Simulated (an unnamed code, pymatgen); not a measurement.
**Simulating diffraction from CaBeSb**

Aim: the powder lines of CaBeSb, from the structure by a short script. A made-up structure: cell and coordinates come from a PBEsol relaxation of a made-up starting structure.

Library: pymatgen 2026.9.24; kinematic powder X-ray diffraction, neutral independent atoms without anomalous dispersion, Lorentz-polarisation factor of an unpolarised beam without monochromator. For the neutron runs: kinematic powder neutron diffraction, constant wavelength, bound coherent scattering lengths of natural elements, Lorentz factor 1/(sin² θ cos θ), nuclear scattering alone.

## Run 1: Mo Kα (mean) X-rays, λ = 0.71073 Å

File run.py:

```python
from pymatgen.analysis.diffraction.xrd import XRDCalculator
from pymatgen.core import Lattice, Structure

s = Structure.from_spacegroup(
    "P6_3/mmc", Lattice.hexagonal(4.1197, 8.78058),
    ["Sb", "Ca", "Be"],
    [[2/3, 1/3, 0.75],
     [0, 0, 0.5],
     [2/3, 1/3, 0.25]], tol=1e-3)
print(s.composition.formula, "|", len(s), "sites | density %.3f g/cm^3" % s.density)
calc = XRDCalculator(wavelength="MoKa", debye_waller_factors={"Sb": 0.86, "Ca": 1.2, "Be": 1.61})
pat = calc.get_pattern(s, two_theta_range=(1, 30))
print("two_theta,d_spacing,intensity,reflections")
for tt, d, i, hkls in zip(pat.x, pat.d_hkls, pat.y, pat.hkls):
    if i < 0.1:
        continue
    print(f"{tt:.3f},{d:.4f},{i:.2f}," + " ".join("(" + " ".join(map(str, h["hkl"])) + ")x%d" % h["multiplicity"] for h in hkls))
```

```console
$ python run.py
```

```text
Ca2 Be2 Sb2 | 6 sites | density 4.397 g/cm^3
two_theta,d_spacing,intensity,reflections
9.286,4.3903,24.46,(0 0 0 2)x2
11.433,3.5678,2.67,(1 0 -1 0)x6
12.344,3.3053,100.00,(1 0 -1 1)x12
14.748,2.7688,71.68,(1 0 -1 2)x12
18.071,2.2628,36.48,(1 0 -1 3)x12
18.633,2.1951,15.66,(0 0 0 4)x2
19.869,2.0599,38.66,(2 -1 -1 0)x6
21.914,1.8696,1.14,(1 0 -1 4)x12
21.971,1.8648,15.40,(2 -1 -1 2)x12
22.981,1.7839,0.51,(2 0 -2 0)x6
23.457,1.7482,16.68,(2 0 -2 1)x12
24.834,1.6527,14.39,(2 0 -2 2)x12
26.070,1.5756,11.82,(1 0 -1 5)x12
26.982,1.5233,10.52,(2 0 -2 3)x12
27.370,1.5021,27.01,(2 -1 -1 4)x12
28.107,1.4634,1.19,(0 0 0 6)x2
29.748,1.3844,0.50,(2 0 -2 4)x12
```

Run time: 1.2 s on 4 threads of Arm Neoverse V2 (shared host), peak memory 0.17 GiB.

17 lines are printed; the strongest is 101 at 12.34° (d = 3.305 Å).

## Run 2: Mo Kα (mean) X-rays, λ = 0.71073 Å

Changes to run.py:

```diff
@@ -6 +6 @@
-    ["Sb", "Ca", "Be"],
+    ["Sb", "Ca", {"Be": 0.9}],
```

```console
$ python run.py
```

```text
Ca2 Be1.8 Sb2 | 6 sites | density 4.373 g/cm^3
two_theta,d_spacing,intensity,reflections
9.286,4.3903,23.76,(0 0 0 2)x2
11.433,3.5678,2.55,(1 0 -1 0)x6
12.344,3.3053,100.00,(1 0 -1 1)x12
14.748,2.7688,70.44,(1 0 -1 2)x12
18.071,2.2628,36.42,(1 0 -1 3)x12
18.633,2.1951,15.37,(0 0 0 4)x2
19.869,2.0599,37.96,(2 -1 -1 0)x6
21.914,1.8696,1.10,(1 0 -1 4)x12
21.971,1.8648,15.03,(2 -1 -1 2)x12
22.981,1.7839,0.49,(2 0 -2 0)x6
23.457,1.7482,16.65,(2 0 -2 1)x12
24.834,1.6527,14.15,(2 0 -2 2)x12
26.070,1.5756,11.79,(1 0 -1 5)x12
26.982,1.5233,10.50,(2 0 -2 3)x12
27.370,1.5021,26.53,(2 -1 -1 4)x12
28.107,1.4634,1.16,(0 0 0 6)x2
29.748,1.3844,0.48,(2 0 -2 4)x12
```

Time and hardware: 1.2 s on 4 threads of Arm Neoverse V2, with other jobs on the host, peak memory 0.17 GiB.

17 lines are printed; the strongest is 101 at 12.34° (d = 3.305 Å), with vacancies on the Be site 3, x = 0.1.

## Run 3: Mo Kα (mean) X-rays, λ = 0.71073 Å

Changes to run.py:

```diff
@@ -6 +6 @@
-    ["Sb", "Ca", {"Be": 0.9}],
+    ["Sb", "Ca", {"Be": 0.85}],
```

```console
$ python run.py
```

```text
Ca2 Be1.7 Sb2 | 6 sites | density 4.362 g/cm^3
two_theta,d_spacing,intensity,reflections
9.286,4.3903,23.41,(0 0 0 2)x2
11.433,3.5678,2.50,(1 0 -1 0)x6
12.344,3.3053,100.00,(1 0 -1 1)x12
14.748,2.7688,69.84,(1 0 -1 2)x12
18.071,2.2628,36.39,(1 0 -1 3)x12
18.633,2.1951,15.23,(0 0 0 4)x2
19.869,2.0599,37.62,(2 -1 -1 0)x6
21.914,1.8696,1.08,(1 0 -1 4)x12
21.971,1.8648,14.85,(2 -1 -1 2)x12
22.981,1.7839,0.48,(2 0 -2 0)x6
23.457,1.7482,16.63,(2 0 -2 1)x12
24.834,1.6527,14.04,(2 0 -2 2)x12
26.070,1.5756,11.78,(1 0 -1 5)x12
26.982,1.5233,10.49,(2 0 -2 3)x12
27.370,1.5021,26.29,(2 -1 -1 4)x12
28.107,1.4634,1.15,(0 0 0 6)x2
29.748,1.3844,0.48,(2 0 -2 4)x12
```

Time and hardware: 1.2 s on 4 threads of Arm Neoverse V2, on a shared host, peak memory 0.17 GiB.

17 lines are printed; the strongest is 101 at 12.34° (d = 3.305 Å), with vacancies on the Be site 3, x = 0.15.

## Run 4: Mo Kα (mean) X-rays, λ = 0.71073 Å

Changes to run.py:

```diff
@@ -6 +6 @@
-    ["Sb", "Ca", {"Be": 0.85}],
+    ["Sb", "Ca", {"Be": 0.8}],
```

```console
$ python run.py
```

```text
Ca2 Be1.6 Sb2 | 6 sites | density 4.350 g/cm^3
two_theta,d_spacing,intensity,reflections
9.286,4.3903,23.07,(0 0 0 2)x2
11.433,3.5678,2.44,(1 0 -1 0)x6
12.344,3.3053,100.00,(1 0 -1 1)x12
14.748,2.7688,69.23,(1 0 -1 2)x12
18.071,2.2628,36.36,(1 0 -1 3)x12
18.633,2.1951,15.09,(0 0 0 4)x2
19.869,2.0599,37.28,(2 -1 -1 0)x6
21.914,1.8696,1.06,(1 0 -1 4)x12
21.971,1.8648,14.67,(2 -1 -1 2)x12
22.981,1.7839,0.47,(2 0 -2 0)x6
23.457,1.7482,16.61,(2 0 -2 1)x12
24.834,1.6527,13.92,(2 0 -2 2)x12
26.070,1.5756,11.77,(1 0 -1 5)x12
26.982,1.5233,10.48,(2 0 -2 3)x12
27.370,1.5021,26.06,(2 -1 -1 4)x12
28.107,1.4634,1.14,(0 0 0 6)x2
29.748,1.3844,0.47,(2 0 -2 4)x12
```

It took 1.2 s on 4 threads of Arm Neoverse V2, with other jobs on the host, peak memory 0.17 GiB.

17 lines are printed; the strongest is 101 at 12.34° (d = 3.305 Å), with vacancies on the Be site 3, x = 0.2.

## Run 5: neutrons of λ = 2.52 Å

File run.py:

```python
from pymatgen.analysis.diffraction.neutron import NDCalculator
from pymatgen.core import Lattice, Structure

s = Structure.from_spacegroup(
    "P6_3/mmc", Lattice.hexagonal(4.1197, 8.78058),
    ["Sb", "Ca", "Be"],
    [[2/3, 1/3, 0.75],
     [0, 0, 0.5],
     [2/3, 1/3, 0.25]], tol=1e-3)
print(s.composition.formula, "|", len(s), "sites | density %.3f g/cm^3" % s.density)
calc = NDCalculator(wavelength=2.52, debye_waller_factors={"Sb": 0.28, "Ca": 0.55, "Be": 0.74})
pat = calc.get_pattern(s, two_theta_range=(0, 80))
print("two_theta,d_spacing,intensity,reflections")
for tt, d, i, hkls in zip(pat.x, pat.d_hkls, pat.y, pat.hkls):
    if i < 0.1:
        continue
    print(f"{tt:.3f},{d:.4f},{i:.2f}," + " ".join("(" + " ".join(map(str, h["hkl"])) + ")x%d" % h["multiplicity"] for h in hkls))
```

```console
$ python run.py
```

```text
Ca2 Be2 Sb2 | 6 sites | density 4.397 g/cm^3
two_theta,d_spacing,intensity,reflections
33.357,4.3903,23.05,(0 0 0 2)x2
41.362,3.5678,2.43,(1 0 -1 0)x6
44.816,3.3053,3.72,(1 0 -1 1)x12
54.139,2.7688,100.00,(1 0 -1 2)x12
67.673,2.2628,1.75,(1 0 -1 3)x12
70.058,2.1951,28.09,(0 0 0 4)x2
75.424,2.0599,76.23,(2 -1 -1 0)x6
```

It took 1.2 s on 4 threads of Arm Neoverse V2, with other jobs on the host, peak memory 0.17 GiB.

7 lines are printed; the strongest is 102 at 54.14° (d = 2.769 Å).

**Reading.** The cell of run 1 is hexagonal, P6_3/mmc. In the true structure no condition holds for general hkl: the lattice is primitive. Further conditions: hhl: l=2n (conditions on zones mark glide planes, those on rows screw axes). Absences alone leave P31c, P-31c, P6_3mc, P-62c and P6_3/mmc; intensities must choose among them. pymatgen writes hexagonal indices with four numbers and prints one member of each family of equal d, which need not be the member that the centring allows; its multiplicities count absent members too.

[Logs are printed without paths, hosts, clocks, repeated set-up lines and the standing remarks that a program may print on its own settings, such as how far it seeks lower states.]

[A formula made up here can match a known compound.]
